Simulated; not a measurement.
**I(V) of Li(100) + 1 ML F (hollow) / vacuum / Li(100)**

How does Li(100) + 1 ML F (hollow) / vacuum / Li(100) conduct as the bias rises, and where does the voltage fall?

Calculated with an electronic-structure code; plane-wave DFT, PBE, PAW files; relaxation of a short slab with its outermost layers held, in the first sound run; inputs show where later runs differ.

## (1) Set-up

The cell holds 9 atoms: 8 Li and 1 F. Its edges and angles: a = 3.510 Å, b = 3.510 Å, c = 30.130 Å, α = 90.0°, β = 90.0°, γ = 90.0°. It derives from Li. Vacuum lies along c.

## (2) Relaxing the junction's middle

The distances at the junction aren't known in advance. A short slab of four layers a side finds them cheaply; its lowest layers are held, and so are the top ones, which fixes the distance between the electrodes.

File input.yaml:

```yaml
crystal:
  lattice:
    - [3.51, 0.0, 0.0]
    - [0.0, 3.51, 0.0]
    - [0.0, 0.0, 30.13]
  atoms:
    - { symbol: Li, position: [0.5, 0.5, 0.1991370727] }
    - { symbol: Li, position: [0.0, 0.0, 0.2573846664] }
    - { symbol: Li, position: [0.5, 0.5, 0.3156322602] }
    - { symbol: Li, position: [0.0, 0.0, 0.373879854] }
    - { symbol: F, position: [0.5, 0.5, 0.3937935612] }
    - { symbol: Li, position: [0.0, 0.0, 0.5265516097] }
    - { symbol: Li, position: [0.5, 0.5, 0.5847992035] }
    - { symbol: Li, position: [0.0, 0.0, 0.6430467972] }
    - { symbol: Li, position: [0.5, 0.5, 0.701294391] }
kpoints:
  mp_grid: { grid: [7, 7, 1] }
hamiltonian:
  xc: pbe
scf:
  occupations: { method: fermi_dirac, width: 0.1 }
relax:
  f_tol: 0.03
  max_steps: 80
  constraints: [{ sites: [0, 1, 8, 7] }]
output:
  write_potential: true
  write_density: true
  volumetric_format: npy
```

Started as:

```console
> dft run input.yaml --threads 8 --pin off --max-ram 14336MiB --backend cpu --events-out ev --progress --plain --runs-dir out
```

Numbers of over 12 decimals in the logs are rounded to 6 here.

Log:

```text
Engine: dft, aarch64-unknown-linux-gnu
Pseudopotentials: kind: paw
Pseudopotential: Li, paw, valence charge 3, recommended cutoff 420 eV (normal), Li.paw
Pseudopotential: F, paw, valence charge 7, recommended cutoff 420 eV (normal), F.paw
Functional definition: PBE
  parameter kappa = 0.804
  parameter beta = 0.066725
  exchange = pbe_x(kappa = kappa, mu = beta*pi^2/3)
  correlation = pbe_c(beta = beta)
Crystal: 9 atoms, lattice volume = 371.205 Å³
Basis set: ecut = 420 eV, 7217 PW (Γ), exchange–correlation on 48×48×432 points (8 copies of the dense FFT grid, shifted against one another)
Bands: 25, of which v1, the nominal top of the filled ones, is band 16 counted from 1 (15 counted from 0)
Symmetry: 8 space group operations
Space group: P4mm (ITA 99), of the structure as read, at distance tolerance 7.2e-5 Å
k-points: 10 of 49
Non-local potential: Li, projectors of the file, l = 0: 3, l = 1: 2, l = 2: 1
Non-local potential: F, projectors of the file, l = 0: 2, l = 1: 2, l = 2: 1
PAW form: soft (Blöchl's): semilocal exchange-correlation on the pseudo side does not see the compensation charge
PAW one-centre angular grid: Li, 110 points (default); XC on 64 Gauss nodes
PAW one-centre angular grid: F, 110 points (default); XC on 64 Gauss nodes
Initial density: superposition of atomic densities (neutral atoms: chi_scale 0, normalization atom), corrected by the library's trained network
Initial wavefunctions: pseudopotential atomic-orbital guess
Functional: x = pbe(κ = 0.804, μ = 0.219515), c = pbe(β = 0.066725)
SCF iter   1: F=—  HF=-2447.395478 eV  |F-HF|=—  |Δ(HF+E_count)|=         —  Δρ=1.04e-2  dr2=5.84e1  ethr=1.77e-3  ⟨swp⟩=8.4  Hψ=1496  notcnv=0
preconditioner: auto → LDOS  [metal: Δε(μ)=0.030 eV  Ē_g=5.191 eV  σ=0.100 eV  W_gap=0.08  n_scr=28 (ndim 8)  ℏωp=6.9 eV  f_vac=0.376  D(μ)=3.47/eV (n_scr^D=12)  β→1.0]
SCF iter   2: F=—  HF=-2446.430451 eV  |F-HF|=—  |Δ(HF+E_count)|=   9.65e-1  Δρ=3.19e-3  dr2=1.26e0  ethr=1.77e-3  ⟨swp⟩=3.0  Hψ=445  notcnv=0  defer=1
SCF iter   3: F=—  HF=-2446.397316 eV  |F-HF|=—  |Δ(HF+E_count)|=   3.31e-2  Δρ=2.23e-3  dr2=2.26e-2  ethr=1.77e-3  ⟨swp⟩=2.1  Hψ=389  notcnv=0
SCF iter   4: F=—  HF=-2446.395681 eV  |F-HF|=—  |Δ(HF+E_count)|=   1.64e-3  Δρ=1.41e-3  dr2=6.58e-3  ethr=7.28e-5  ⟨swp⟩=2.0  Hψ=372  notcnv=0
SCF iter   5: F=—  HF=-2446.394530 eV  |F-HF|=—  |Δ(HF+E_count)|=   1.15e-3  Δρ=2.52e-4  dr2=6.66e-4  ethr=2.12e-5  ⟨swp⟩=2.0  Hψ=295  notcnv=0
SCF iter   6: F=—  HF=-2446.394498 eV  |F-HF|=—  |Δ(HF+E_count)|=   3.20e-5  Δρ=1.07e-4  dr2=8.72e-5  ethr=2.15e-6  ⟨swp⟩=1.0  Hψ=250  notcnv=0
SCF iter   7: F=-2446.394494 eV  HF=-2446.394495 eV  |F-HF|=1.54e-6  |Δ(HF+E_count)|=   3.02e-6  Δρ=1.64e-5  dr2=3.06e-6  ethr=7.26e-8  ⟨swp⟩=9.5  Hψ=1772  notcnv=0
SCF 1 converged in 7 iterations: F = -2446.394494 eV  dr2 = 3.06e-6
  greatest PAW one-centre occupation: 1.000 electrons in one spin orbital (limit 2), on the Li atom at site 5 (counted from 0), in its partial waves of l = 0
relax step   1: F+E_penalty+E_count = -2446.39449356 eV  Δ(F+E_penalty+E_count) = +0.000e0 eV  max|allowed force component| = 1.358e0 eV/Å  Δτ_max = 0.0000 Å  (7 SCF iters, dr2 threshold 2.25e-5 eV, accepted)
Initial density: handed on by an earlier stage of this run
Initial wavefunctions: those handed on with the density
iter 1 solved again at ethr=1.91e-3 eV; its pass at ethr=3.10e-3 eV (dr2=5.91e-1 eV) is discarded
SCF iter   1: F=—  HF=-2446.791953 eV  |F-HF|=—  |Δ(HF+E_count)|=         —  Δρ=4.04e-3  dr2=5.90e-1  ethr=1.91e-3  ⟨swp⟩=1.0  Hψ=1209  notcnv=0  defer=1
preconditioner: auto → LDOS  [metal: Δε(μ)=0.028 eV  Ē_g=5.146 eV  σ=0.100 eV  W_gap=0.07  n_scr=28 (ndim 8)  ℏωp=6.9 eV  f_vac=0.361  D(μ)=4.04/eV (n_scr^D=12)  β→1.0]
SCF iter   2: F=—  HF=-2446.744100 eV  |F-HF|=—  |Δ(HF+E_count)|=   4.79e-2  Δρ=2.56e-3  dr2=1.06e-1  ethr=1.90e-3  ⟨swp⟩=2.3  Hψ=440  notcnv=0  defer=2
SCF iter   3: F=—  HF=-2446.732611 eV  |F-HF|=—  |Δ(HF+E_count)|=   1.15e-2  Δρ=1.33e-3  dr2=7.38e-3  ethr=3.42e-4  ⟨swp⟩=2.1  Hψ=462  notcnv=0  defer=1
SCF iter   4: F=—  HF=-2446.732022 eV  |F-HF|=—  |Δ(HF+E_count)|=   5.89e-4  Δρ=8.61e-4  dr2=1.81e-3  ethr=2.38e-5  ⟨swp⟩=2.0  Hψ=336  notcnv=0  defer=1
SCF iter   5: F=—  HF=-2446.731689 eV  |F-HF|=—  |Δ(HF+E_count)|=   3.33e-4  Δρ=2.10e-4  dr2=1.55e-4  ethr=5.85e-6  ⟨swp⟩=2.0  Hψ=286  notcnv=0  defer=1
SCF iter   6: F=-2446.731689 eV  HF=-2446.731691 eV  |F-HF|=1.85e-6  |Δ(HF+E_count)|=   2.00e-6  Δρ=4.44e-5  dr2=8.12e-6  ethr=3.23e-7  ⟨swp⟩=8.0  Hψ=1550  notcnv=0
SCF 2 converged in 6 iterations: F = -2446.731689 eV  dr2 = 8.12e-6
relax step   2: F+E_penalty+E_count = -2446.73168890 eV  Δ(F+E_penalty+E_count) = -3.372e-1 eV  max|allowed force component| = 9.041e-1 eV/Å  Δτ_max = 0.1948 Å  (6 SCF iters, dr2 threshold 1.00e-4 eV, accepted)
iter 1 solved again at ethr=1.17e-3 eV; its pass at ethr=3.10e-3 eV (dr2=3.64e-1 eV) is discarded
SCF iter   1: F=—  HF=-2446.987222 eV  |F-HF|=—  |Δ(HF+E_count)|=         —  Δρ=4.85e-3  dr2=3.64e-1  ethr=1.17e-3  ⟨swp⟩=1.0  Hψ=1184  notcnv=0
preconditioner: auto → LDOS  [metal: Δε(μ)=0.179 eV  Ē_g=5.615 eV  σ=0.100 eV  W_gap=0.39  n_scr=28 (ndim 8)  ℏωp=6.9 eV  f_vac=0.363  D(μ)=3.95/eV (n_scr^D=12)  β→1.0]
SCF iter   2: F=—  HF=-2446.939528 eV  |F-HF|=—  |Δ(HF+E_count)|=   4.77e-2  Δρ=3.69e-3  dr2=1.25e-1  ethr=1.17e-3  ⟨swp⟩=2.5  Hψ=418  notcnv=0  defer=1
SCF iter   3: F=—  HF=-2446.919735 eV  |F-HF|=—  |Δ(HF+E_count)|=   1.98e-2  Δρ=1.33e-3  dr2=8.26e-3  ethr=4.03e-4  ⟨swp⟩=2.0  Hψ=424  notcnv=0  defer=1
SCF iter   4: F=—  HF=-2446.918957 eV  |F-HF|=—  |Δ(HF+E_count)|=   7.79e-4  Δρ=6.83e-4  dr2=1.57e-3  ethr=2.66e-5  ⟨swp⟩=2.0  Hψ=406  notcnv=0  defer=1
SCF iter   5: F=—  HF=-2446.918764 eV  |F-HF|=—  |Δ(HF+E_count)|=   1.93e-4  Δρ=2.75e-4  dr2=3.49e-4  ethr=5.06e-6  ⟨swp⟩=2.0  Hψ=278  notcnv=0  defer=1
SCF iter   6: F=-2446.918711 eV  HF=-2446.918727 eV  |F-HF|=1.56e-5  |Δ(HF+E_count)|=   3.67e-5  Δρ=6.45e-5  dr2=2.47e-5  ethr=1.65e-7  ⟨swp⟩=8.0  Hψ=1484  notcnv=0
SCF 3 converged in 6 iterations: F = -2446.918711 eV  dr2 = 2.47e-5
  greatest PAW one-centre occupation: 1.000 electrons in one spin orbital (limit 2), on the Li atom at site 2 (counted from 0), in its partial waves of l = 0
relax step   3: F+E_penalty+E_count = -2446.91871118 eV  Δ(F+E_penalty+E_count) = -1.870e-1 eV  max|allowed force component| = 1.865e-1 eV/Å  Δτ_max = 0.1948 Å  (6 SCF iters, dr2 threshold 5.11e-5 eV, accepted)
[...]
relax step   4: F+E_penalty+E_count = -2446.92423111 eV  Δ(F+E_penalty+E_count) = -5.520e-3 eV  max|allowed force component| = 6.539e-2 eV/Å  Δτ_max = 0.0483 Å  (6 SCF iters, dr2 threshold 2.18e-6 eV, accepted)
SCF iter   1: F=—  HF=-2446.925669 eV  |F-HF|=—  |Δ(HF+E_count)|=         —  Δρ=3.91e-4  dr2=1.36e-2  ethr=4.48e-4  ⟨swp⟩=2.1  Hψ=512  notcnv=0  defer=2
preconditioner: auto → LDOS  [metal: Δε(μ)=0.154 eV  Ē_g=5.692 eV  σ=0.100 eV  W_gap=0.34  n_scr=28 (ndim 8)  ℏωp=6.9 eV  f_vac=0.361  D(μ)=4.10/eV (n_scr^D=12)  β→1.0]
SCF iter   2: F=—  HF=-2446.925179 eV  |F-HF|=—  |Δ(HF+E_count)|=   4.90e-4  Δρ=1.77e-4  dr2=2.63e-4  ethr=4.38e-5  ⟨swp⟩=1.0  Hψ=330  notcnv=0  defer=2
SCF iter   3: F=—  HF=-2446.925161 eV  |F-HF|=—  |Δ(HF+E_count)|=   1.82e-5  Δρ=1.12e-4  dr2=4.30e-5  ethr=8.48e-7  ⟨swp⟩=2.0  Hψ=287  notcnv=0  defer=2
SCF iter   4: F=—  HF=-2446.925168 eV  |F-HF|=—  |Δ(HF+E_count)|=   7.21e-6  Δρ=4.02e-5  dr2=7.90e-6  ethr=1.39e-7  ⟨swp⟩=2.0  Hψ=291  notcnv=0  defer=2
SCF iter   5: F=—  HF=-2446.925168 eV  |F-HF|=—  |Δ(HF+E_count)|=   6.43e-7  Δρ=7.69e-6  dr2=5.19e-7  ethr=2.55e-8  ⟨swp⟩=2.0  Hψ=284  notcnv=0  defer=2
SCF iter   6: F=-2446.925168 eV  HF=-2446.925168 eV  |F-HF|=4.44e-9  |Δ(HF+E_count)|=   5.49e-8  Δρ=1.61e-6  dr2=2.08e-8  ethr=3.23e-10  ⟨swp⟩=8.0  Hψ=1202  notcnv=0
SCF 5 converged in 6 iterations: F = -2446.925168 eV  dr2 = 2.08e-8
relax step   5: F+E_penalty+E_count = -2446.92516769 eV  Δ(F+E_penalty+E_count) = -9.366e-4 eV  max|allowed force component| = 5.114e-3 eV/Å  Δτ_max = 0.0281 Å  (6 SCF iters, accepted)
NSCF: frozen V_eff on 10 k-points
the band table was solved once a step of the walk had ended and its energy, with any forces and stress, was formed, with the checks that follow a solve (1548 applications of the Hamiltonian). They found nothing against the state; the energy, forces and stress were not computed again (output.eigenvalues in the input reference)
WARN: The output density's exchange-correlation potential varies sharply where the density is thin. Do not read a vacuum level from v_tot or v_xc, or from such a field of the output density. On a cell that repeats whose density bears no net charge and no dipole along the vacuum's axis use v_es (v_loc + v_h of the components); under efield.dipole_correction with no amplitude use v_es + v_field, which holds any externa [...]
SCF converged after 6 iterations
Free energy (F): -2446.925168 eV
Harris-Foulkes:  -2446.925168 eV  (|F-HF|=4.44e-9)
Internal energy: -2446.789147 eV  (E = F + TS)
E sigma→0 (E₀):  -2446.857157 eV
Entropy (-TS):   -0.136021 eV (-15.113 meV/atom)
Fermi energy:    -0.801270 eV
--- Per-component energies (eV) ---
  E_band       = -870.815456
  E_kinetic    = 371.404756
  E_local      = -9703.220386  (includes V_loc(G=0)·N_el)
  E_nonlocal   = -193.259068
  E_hartree    = 4512.273252
  E_xc         = -158.580209
  E_vxc        = -203.529663  (∫ρ·V_xc dr)
  E_paw        = -368.081410  (= ΣΔE_a)
  E_vpaw       = -166.753403  (= ΣTr[D̂ρ^β])
  E_aug_tail   = 0.002157  (compensation charges beyond the density's cutoff)
  E_ewald      = 3092.671761
  E_smearing   = -0.136021  (= −TS)
  E_closure    = 0.000000  (closes the sum)
  Σ components = -2446.925168   (vs F -2446.925168, Δ=0.00e0)
--- Forces (eV/Å), atoms counted from 1 ---
  atom   1  Li    -0.00000000     0.00000000    -0.02865019
  atom   2  Li    -0.00000000     0.00000000     0.05088903
  atom   3  Li    -0.00000000     0.00000000     0.00282403
  atom   4  Li    -0.00000000     0.00000000     0.00511356
  atom   5  F      0.00000000     0.00000000     0.00274619
  atom   6  Li     0.00000000     0.00000000     0.00125651
  atom   7  Li     0.00000000     0.00000000     0.00335081
  atom   8  Li     0.00000000     0.00000000    -0.03441500
  atom   9  Li     0.00000000     0.00000000    -0.00305206
  max |Σ_I F_I| component: 6.29e-5 eV/Å
--- Band table (eV; the first three rows and the last of 10) ---
  k-point 0: bands = [... 12 lower, -3.9787, -3.8031, -2.9149, -2.2469, -1.5365, -0.5304, -0.0865, 1.0042, ... 5 higher]
  k-point 1: bands = [... 12 lower, -3.7896, -3.6072, -2.7211, -2.0406, -1.3358, -0.3084, 0.0980, 1.1916, ... 5 higher]
  k-point 2: bands = [... 12 lower, -3.2211, -3.0299, -2.1485, -1.4712, -0.7747, 0.1930, 0.3618, 1.0020, ... 5 higher]
  k-point 9: bands = [... 12 lower, -0.7297, -0.4749, -0.0573, 0.2504, 0.5025, 1.1221, 1.3372, 1.9508, ... 5 higher]
--- Relaxed structure (5 steps of the walk, 5 accepted, 0 SCFs on fresh bases) ---
  F+E_penalty+E_count = -2446.92516769 eV   max|allowed force component| = 5.114e-3 eV/Å
  atoms:
    - { symbol: Li, position: [0.500000, 0.500000, 0.1991370727] }
    - { symbol: Li, position: [0.0, 0.0, 0.257385] }
    - { symbol: Li, position: [0.500000, 0.500000, 0.320115] }
    - { symbol: Li, position: [0, 0.0, 0.382191] }
    - { symbol: F, position: [0.500000, 0.500000, 0.379587] }
    - { symbol: Li, position: [0, 0.0, 0.527707] }
    - { symbol: Li, position: [0.500000, 0.500000, 0.587558] }
    - { symbol: Li, position: [0.0, 0.0, 0.643047] }
    - { symbol: Li, position: [0.500000, 0.500000, 0.701294] }
```

Wall time 5.5 s (8 threads of Arm Neoverse V2, shared host); peak memory 0.76 GiB; 35 s of CPU time.

This run has no spin polarisation although its electron count is odd.

Step by step:

| step | energy less that of the first step (eV) | largest force component (eV/Å) |
| --- | --- | --- |
| 1 | 0.0000 | 1.3584 |
| 2 | -0.3372 | 0.9041 |
| 3 | -0.5242 | 0.1865 |
| 4 | -0.5297 | 0.0654 |
| 5 | -0.5307 | 0.0051 |

Forces are held to the 8 operations that the run works with; a distortion that breaks them can't arise in this run.

The atoms that moved most (Å):

```csv
atom,dx,dy,dz,length
F5,0.000,0.000,-0.428,0.428
Li4,0.000,0.000,0.250,0.250
Li3,0.000,0.000,0.135,0.135
Li7,0.000,0.000,0.083,0.083
Li6,0.000,0.000,0.035,0.035
```

This step gave:

| Item | Value |
| --- | --- |
| free energy | -2446.9252 eV |
| energy at zero smearing | -2446.8572 eV |
| Fermi energy | -0.8013 eV |

The largest force component on a free atom ends at 0.0051 eV/Å, under the tolerance of 0.03, after 5 steps.

[end of part 1 of 2]

[Logs are printed without paths, hosts, clocks, repeated set-up lines and the standing remarks that a program may print on its own settings, such as how far it seeks lower states.]

[Hosts, paths, dates, database ids (printed as entryN), source tags and the programs' standing remarks are cut or masked in the printed files.]
